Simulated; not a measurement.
# Barriers and T(E) in C/hBN/Cu, part 2 of 3

Is C/hBN/Cu a contact for electrons or for holes? The semiconductor is C diamond(111), undoped, with its far face capped by hydrogen, and the metal is Cu fcc(111), with hBN sheets between them (three sheets in the relaxed core). After relaxation the nearest pair at the metal is Cu–N at 2.99 Å, along the normal, too long for a bond. The common net has a side of 2.51 Å, which strains the semiconductor by -0.6 %, the layer between by +0.0 % and the metal by -2.2 %, against typed lattice constants near PBE's. The first steps treat the bulk crystals alone.

PBE+D3(BJ) DFT, plane waves, PAW files (the session's first sound run).

So far. Step 4 (Relaxation): The largest force component on a free atom ends at 0.027 eV/Å. At one or more of this run's solves the program warned of density in the dipole ramp over its bound, where dipole, forces and levels can be off.

## Step 5: The contact's transmission, atomic planes in the barrier 3, gap between the electrodes 12.52 Å

This step: PBE DFT, plane waves, PAW files; ballistic transmission by layer matching between semi-infinite leads.

System of this step: C/hBN/Cu. The cell holds 35 atoms: 18 C, 3 B, 3 N, 10 Cu and 1 H. Its edges and angles: a = 2.510 Å, b = 2.510 Å, c = 63.024 Å, α = 90.0°, β = 90.0°, γ = 120.0°. Regions: left electrode, 18 atoms (18 C); barrier, 6 atoms (3 B and 3 N); right electrode, 10 atoms (10 Cu). Vacuum lies along c.

The semiconductor is one lead and the metal the other. The lead's open channels mark its band edges against the Fermi level.

input.yaml reads:

```yaml
crystal:
  lattice:
    - [2.51, 0.0, 0.0]
    - [-1.255, 2.1737237635, 0.0]
    - [0.0, 0.0, 63.0235731786]
  atoms:
    - { symbol: C, position: [0.0, 0.0, 0.128523338] }
    - { symbol: C, position: [0.33333333, 0.66666667, 0.13667479] }
    - { symbol: C, position: [0.33333333, 0.66666667, 0.1611141357] }
    - { symbol: C, position: [0.66666667, 0.33333333, 0.1692655876] }
    - { symbol: C, position: [0.66666667, 0.33333333, 0.1937049333] }
    - { symbol: C, position: [0.0, 0.0, 0.2018563853] }
    - { symbol: C, position: [0.0, 0.0, 0.226295731] }
    - { symbol: C, position: [0.33333333, 0.66666667, 0.2344471829] }
    - { symbol: C, position: [0.33333333, 0.66666667, 0.2588865286] }
    - { symbol: C, position: [0.66666667, 0.33333333, 0.2670379806] }
    - { symbol: C, position: [0.66666667, 0.33333333, 0.2914773262] }
    - { symbol: C, position: [0.0, 0.0, 0.2996287782] }
    - { symbol: C, position: [0.0, 0.0, 0.3240681239] }
    - { symbol: C, position: [0.33333333, 0.66666667, 0.3322195758] }
    - { symbol: C, position: [0.33333333, 0.66666667, 0.3566589215] }
    - { symbol: C, position: [0.66666667, 0.33333333, 0.3648103735] }
    - { symbol: C, position: [0.66666667, 0.33333333, 0.3914016682] }
    - { symbol: C, position: [0.0, 0.0, 0.3960160555] }
    - { symbol: B, position: [0.33333333, 0.66666667, 0.4410722078] }
    - { symbol: "N", position: [0.66666667, 0.33333333, 0.4413072951] }
    - { symbol: "N", position: [0.33333333, 0.66666667, 0.4940809545] }
    - { symbol: B, position: [0.66666667, 0.33333333, 0.4939891704] }
    - { symbol: B, position: [0.33333333, 0.66666667, 0.5472734057] }
    - { symbol: "N", position: [0.66666667, 0.33333333, 0.5471600728] }
    - { symbol: Cu, position: [0.66666667, 0.33333333, 0.5945920324] }
    - { symbol: Cu, position: [0.0, 0.0, 0.6273353529] }
    - { symbol: Cu, position: [0.33333333, 0.66666667, 0.6599172508] }
    - { symbol: Cu, position: [0.66666667, 0.33333333, 0.6926334219] }
    - { symbol: Cu, position: [0.0, 0.0, 0.725349593] }
    - { symbol: Cu, position: [0.33333333, 0.66666667, 0.7580657642] }
    - { symbol: Cu, position: [0.66666667, 0.33333333, 0.7907819353] }
    - { symbol: Cu, position: [0.0, 0.0, 0.8234981064] }
    - { symbol: Cu, position: [0.33333333, 0.66666667, 0.8562142775] }
    - { symbol: Cu, position: [0.66666667, 0.33333333, 0.8889304486] }
    - { symbol: H, position: [0.0, 0.0, 0.1110695514] }
kpoints:
  mp_grid: { grid: [12, 12, 1] }
scf:
  occupations: { method: fermi_dirac, width: 0.1 }
  max_iter: 150
hamiltonian:
  xc: pbe
efield:
  axis: 3
  dipole_correction: true
output:
  transmission:
    kmesh: [24, 24]
    e_range: [-2.5, 2.5]
    de: 0.05
    leads: [[7, 9], [29, 30]]
  dos: { projected: true, e_range: [-6, 5], de: 0.05 }
  write_potential: true
  write_density: true
  volumetric_format: npy
  elf: true
```

On the command line:

```bash
dft run input.yaml --threads 4 --pin off --max-ram 16384MiB --backend cpu --events-out ev --progress --plain --runs-dir out
```

Wall time 2.2 min (4 threads of Arm Neoverse V2, shared host); peak memory 2.2 GiB; 8.4 min of CPU time.

This run has no spin polarisation although its electron count is odd.

This step gave:

| Property | Result |
| --- | --- |
| free energy | -72406.6555 eV |
| Fermi energy | 10.74 eV |
| level to which the leads are filled | 0 eV from the Fermi level |
| transmission at the Fermi level (a spin, zone mean) | 0 |
| channels of the lower lead | 0 |
| channels of the upper lead | 0.7865 |
| potential step in the lower lead | 8.9 meV |
| potential step in the upper lead | 5.8 meV |

One spin. Transmission, zone mean against energy, zero at the Fermi level:

```
energy (eV)  transmission, zone mean
      -2.50                   1.8e-6
      -2.35                   2.2e-6
      -2.25                   1.2e-6
      -2.10                   2.2e-7
      -1.95                        0
      -1.80                        0
      -1.70                        0
      -1.55                        0
      -1.40                        0
      -1.30                        0
      -1.15                        0
      -1.00                        0
      -0.90                        0
      -0.75                        0
      -0.60                        0
      -0.45                        0
      -0.35                        0
      -0.20                        0
      -0.05                        0
       0.00                        0
       0.05                        0
       0.20                        0
       0.35                        0
       0.45                        0
       0.60                        0
       0.75                        0
       0.90                        0
       1.00                        0
       1.15                        0
       1.30                        0
       1.40                        0
       1.55                        0
       1.70                        0
       1.80                        0
       1.95                        0
       2.10                        0
       2.25                   8.8e-9
       2.35                   5.0e-8
       2.50                   3.4e-7
```

One spin. Table of open channels, zone mean by energy, zero at the Fermi level:

```
energy (eV)  lower lead  upper lead
      -2.50       0.151        1.57
      -2.35      0.0990        1.80
      -2.25      0.0885        1.65
      -2.10      0.0365        1.57
      -1.95           0        1.67
      -1.80           0        1.81
      -1.70           0        1.84
      -1.55           0        1.07
      -1.40           0       0.533
      -1.30           0       0.554
      -1.15           0       0.609
      -1.00           0       0.630
      -0.90           0       0.672
      -0.75           0       0.703
      -0.60           0       0.724
      -0.45           0       0.724
      -0.35           0       0.734
      -0.20           0       0.786
      -0.05           0       0.786
       0.00           0       0.786
       0.05           0       0.786
       0.20           0       0.786
       0.35           0       0.786
       0.45           0       0.818
       0.60           0       0.839
       0.75           0       0.839
       0.90           0       0.818
       1.00           0       0.818
       1.15           0       0.818
       1.30           0       0.859
       1.40           0       0.859
       1.55           0       0.833
       1.70           0       0.812
       1.80           0       0.812
       1.95           0       0.792
       2.10           0       0.771
       2.25      0.0208        0.75
       2.35      0.0833       0.771
       2.50       0.146       0.740
```

Projected DOS an atom over height of the atomic layer and energy from the Fermi level. Layers: H C C C C C C C C C C C C C C C C C2 BN BN BN Cu Cu Cu Cu Cu Cu Cu Cu Cu Cu; projections on atoms miss part of the total, and the computed bands can run out at the top of the range; a column is the mean of 2 neighbouring layers, the last of those left over.

Ten even steps from '0' (0.00 states/eV) to '9' (4.77 states/eV), each cell a mean:
```
0000000000000000
0000000000000000
0000000000000000
0000000000000000
0000000000000000
0000000000000000
0000000000000000
0000000000000000
0000000000000000
0000000000000000
0000000000000000
0000000000000000
0000000000011112
0000000000487789
0000000000466667
0000000000465568
0000000000366665
0000000000244443
0000000000144442
0000000000122221
0000000000011110
0000000001000000
```
Columns: height of the atomic layer (Å) from 7.55 to 56.0 (not evenly spaced); rows upwards: energy from the Fermi level (eV) from -6 to 5.

ELF in the ca plane at fractional y = 0.333, with atoms of C and N and B and Cu within 0.2 Å of it. It is the smooth field of the valence electrons, not physical close to the nuclei.

Values, 5 rows by 16 columns, each cell a mean:
```
0.72 0.16 0.36 0.50 0.20 0.37 0.73 0.57 0.11 0.33 0.21 0.20 0.22 0.20 0.22 0.29
0.59 0.20 0.20 0.09 0.15 0.44 0.43 0.60 0.11 0.62 0.26 0.27 0.25 0.25 0.25 0.52
0.73 0.15 0.38 0.54 0.21 0.36 0.75 0.57 0.11 0.31 0.21 0.20 0.22 0.20 0.22 0.28
0.45 0.06 0.45 0.69 0.24 0.16 0.52 0.30 0.14 0.20 0.21 0.18 0.20 0.18 0.19 0.20
0.46 0.06 0.45 0.69 0.24 0.16 0.54 0.31 0.14 0.20 0.21 0.18 0.20 0.18 0.19 0.20
```
Columns run along c (16.0 Å, from fractional 0.44 to 0.70 of the cell), rows up along a (2.5 Å). Atoms in or near the plane, at fractional coordinates: B at (0.49, 0.67), N at (0.55, 0.67), Cu at (0.59, 0.67), Cu at (0.69, 0.67).

Electrostatic potential energy in the ca plane at fractional y = 0.333, with atoms of C and N and B and Cu within 0.2 Å of it. With pseudopotentials it is smooth inside the atoms' cores, unlike the true potential.

Ten even steps from '0' (-35 eV) to '9' (14 eV), each cell a mean:
```
99999999999999999999998889986357744789988899
99999999999999999999999999982015400489999999
99999999999999999999999999971004200389999999
99999999999999999999999999983016501589999999
99999999999999999999998889987568855789888889
99999999999999999999987678877889987788876788
99999999999999999999986678877889987788866788
99999999999999999999987778887889887788877788
```
Columns run along c (16.0 Å, from fractional 0.00 to 0.25 of the cell; values clipped at the 3rd and 97th percentile), rows up along a (2.5 Å). Atoms in or near the plane, at fractional coordinates: C at (0.17, 0.67), C at (0.19, 0.67).

Valence density in the ca plane at fractional y = 0.333, with atoms of C and N and B and Cu within 0.2 Å of it. It is the smooth field of the valence electrons, not physical close to the nuclei.

Ten even steps from '0' (0.0 e/Å³) to '9' (1.8 e/Å³), each cell a mean:
```
00000000000000000000012211126753467421122111
00000000000000000000001100137987799520011001
00000000000000000000000000037998999520000000
00000000000000000000001110137976688520011101
00000000000000000000012321135643356421123211
00000000000000000000125642234321124422356422
00000000000000000001136853234311124322368522
00000000000000000000125542134421134421255421
```
Columns run along c (16.0 Å, from fractional 0.00 to 0.25 of the cell), rows up along a (2.5 Å). Atoms in or near the plane, at fractional coordinates: C at (0.17, 0.67), C at (0.19, 0.67).

The semiconductor's channels close between -2.00 and +2.20 eV. In the worse lead the potential repeats within 8.9 meV, which the program lets pass. At one or more of this run's solves the program warned of density in the dipole ramp over its bound, where dipole, forces and levels can be off.

## Step 6: T(E) from the semiconductor into the metal, atomic planes in the barrier 5, gap between the electrodes 19.2 Å

System of this step: C/hBN/Cu. The cell holds 39 atoms: 18 C, 5 B, 5 N, 10 Cu and 1 H. Its edges and angles: a = 2.510 Å, b = 2.510 Å, c = 69.706 Å, α = 90.0°, β = 90.0°, γ = 120.0°. Regions: left electrode, 18 atoms (18 C); barrier, 10 atoms (5 B and 5 N); right electrode, 10 atoms (10 Cu). Vacuum lies along c.

A thicker layer between them.

input.yaml reads:

```yaml
crystal:
  lattice:
    - [2.51, 0.0, 0.0]
    - [-1.255, 2.1737237635, 0.0]
    - [0.0, 0.0, 69.7057728018]
  atoms:
    - { symbol: C, position: [0.0, 0.0, 0.1162027143] }
    - { symbol: C, position: [0.33333333, 0.66666667, 0.1235727442] }
    - { symbol: C, position: [0.33333333, 0.66666667, 0.1456692626] }
    - { symbol: C, position: [0.66666667, 0.33333333, 0.1530392924] }
    - { symbol: C, position: [0.66666667, 0.33333333, 0.1751358108] }
    - { symbol: C, position: [0.0, 0.0, 0.1825058407] }
    - { symbol: C, position: [0.0, 0.0, 0.2046023591] }
    - { symbol: C, position: [0.33333333, 0.66666667, 0.211972389] }
    - { symbol: C, position: [0.33333333, 0.66666667, 0.2340689074] }
    - { symbol: C, position: [0.66666667, 0.33333333, 0.2414389373] }
    - { symbol: C, position: [0.66666667, 0.33333333, 0.2635354557] }
    - { symbol: C, position: [0.0, 0.0, 0.2709054856] }
    - { symbol: C, position: [0.0, 0.0, 0.293002004] }
    - { symbol: C, position: [0.33333333, 0.66666667, 0.3003720339] }
    - { symbol: C, position: [0.33333333, 0.66666667, 0.3224685523] }
    - { symbol: C, position: [0.66666667, 0.33333333, 0.3298385822] }
    - { symbol: C, position: [0.66666667, 0.33333333, 0.3538807574] }
    - { symbol: C, position: [0.0, 0.0, 0.3580527961] }
    - { symbol: B, position: [0.33333333, 0.66666667, 0.3987897336] }
    - { symbol: "N", position: [0.66666667, 0.33333333, 0.3990022848] }
    - { symbol: "N", position: [0.33333333, 0.66666667, 0.4467169065] }
    - { symbol: B, position: [0.66666667, 0.33333333, 0.4466339211] }
    - { symbol: B, position: [0.33333333, 0.66666667, 0.4946526637] }
    - { symbol: "N", position: [0.66666667, 0.33333333, 0.4948652148] }
    - { symbol: "N", position: [0.33333333, 0.66666667, 0.5425798366] }
    - { symbol: B, position: [0.66666667, 0.33333333, 0.5424968512] }
    - { symbol: B, position: [0.33333333, 0.66666667, 0.5906731035] }
    - { symbol: "N", position: [0.66666667, 0.33333333, 0.5905706351] }
    - { symbol: Cu, position: [0.66666667, 0.33333333, 0.633455628] }
    - { symbol: Cu, position: [0.0, 0.0, 0.6630600779] }
    - { symbol: Cu, position: [0.33333333, 0.66666667, 0.6925185796] }
    - { symbol: Cu, position: [0.66666667, 0.33333333, 0.7220984827] }
    - { symbol: Cu, position: [0.0, 0.0, 0.7516783858] }
    - { symbol: Cu, position: [0.33333333, 0.66666667, 0.7812582889] }
    - { symbol: Cu, position: [0.66666667, 0.33333333, 0.810838192] }
    - { symbol: Cu, position: [0.0, 0.0, 0.8404180951] }
    - { symbol: Cu, position: [0.33333333, 0.66666667, 0.8699979982] }
    - { symbol: Cu, position: [0.66666667, 0.33333333, 0.8995779012] }
    - { symbol: H, position: [0.0, 0.0, 0.1004220988] }
kpoints:
  mp_grid: { grid: [12, 12, 1] }
scf:
  occupations: { method: fermi_dirac, width: 0.1 }
  max_iter: 150
hamiltonian:
  xc: pbe
efield:
  axis: 3
  dipole_correction: true
output:
  transmission:
    kmesh: [24, 24]
    e_range: [-2.5, 2.5]
    de: 0.05
    leads: [[7, 9], [33, 34]]
  dos: { projected: true, e_range: [-6, 5], de: 0.05 }
  write_potential: true
  write_density: true
  volumetric_format: npy
```

The job ended after 2.4 min (4 threads; peak memory 2.5 GiB; 9.5 min of CPU time).

This step gave:

```yaml
free_energy: -73491.4661 eV
fermi_energy: 10.32 eV
potential_step_in_the_lower_lead: 9 meV
```

One spin. The transmission, zone mean by energy, zero at the Fermi level:

energy (eV), transmission, zone mean and a bar:
```
    -2.50    0.00000 ############################
    -2.35    0.00000 ##############################
    -2.25    0.00000 #################
    -2.10    0.00000 ###
    -1.95    0.00000 
    -1.80    0.00000 
    -1.70    0.00000 
    -1.55    0.00000 
    -1.40    0.00000 
    -1.30    0.00000 
    -1.15    0.00000 
    -1.00    0.00000 
    -0.90    0.00000 
    -0.75    0.00000 
    -0.60    0.00000 
    -0.45    0.00000 
    -0.35    0.00000 
    -0.20    0.00000 
    -0.05    0.00000 
     0.00    0.00000 
     0.05    0.00000 
     0.20    0.00000 
     0.35    0.00000 
     0.45    0.00000 
     0.60    0.00000 
     0.75    0.00000 
     0.90    0.00000 
     1.00    0.00000 
     1.15    0.00000 
     1.30    0.00000 
     1.40    0.00000 
     1.55    0.00000 
     1.70    0.00000 
     1.80    0.00000 
     1.95    0.00000 
     2.10    0.00000 
     2.25    0.00000 
     2.35    0.00000 #
     2.50    0.00000 ##########################
```

One spin. The open channels, zone mean by energy, zero at the Fermi level:

```
energy (eV)  lower lead  upper lead
     -2.400      0.0990        1.81
     -2.200      0.0365        1.72
     -2.000     0.00521        1.67
     -1.800           0        1.81
     -1.600           0        1.29
     -1.400           0       0.533
     -1.200           0       0.594
     -1.000           0       0.630
     -0.800           0       0.682
     -0.600           0       0.724
     -0.400           0       0.734
     -0.200           0       0.786
      0.000           0       0.786
      0.200           0       0.786
      0.400           0       0.807
      0.600           0       0.839
      0.800           0       0.828
      1.000           0       0.818
      1.200           0       0.807
      1.400           0       0.859
      1.600           0       0.833
      1.800           0       0.812
      2.000           0       0.771
      2.200      0.0208        0.75
      2.400       0.104       0.771
```

Projected DOS an atom over height of the atomic layer and energy from the Fermi level. Layers: H C C C C C C C C C C C C C C C C C2 BN BN BN BN BN Cu Cu Cu Cu Cu Cu Cu Cu Cu Cu; projections on atoms miss part of the total, and the computed bands can run out at the top of the range; a column is the mean of 3 neighbouring layers, the last of those left over.

Ten even steps from '0' (0.00 states/eV) to '9' (4.20 states/eV), each cell a mean:
```
00000000000
00000000000
00000000000
00000000000
00000000000
00000000000
00000000000
00000000000
00000000000
00000000000
00000000000
00000000000
00000000111
00000003989
00000003777
00000003668
00000002776
00000002444
00000001554
00000001332
00000010111
00000010000
```
Columns: height of the atomic layer (Å) from 7.9 to 60.6 (not evenly spaced); rows upwards: energy from the Fermi level (eV) from -6 to 5.

The semiconductor's channels close between -2.00 and +2.20 eV. In the worse lead the potential repeats within 9 meV, which the program lets pass. At one or more of this run's solves the program warned of density in the dipole ramp over its bound, where dipole, forces and levels can be off.

(Part 2 of 3 ends here.)

[Logs are printed without paths, hosts, clocks, repeated set-up lines and the standing remarks that a program may print on its own settings, such as how far it seeks lower states.]

[Hosts, paths, dates, database ids (printed as entryN), source tags and the programs' standing remarks are cut or masked in the printed files.]
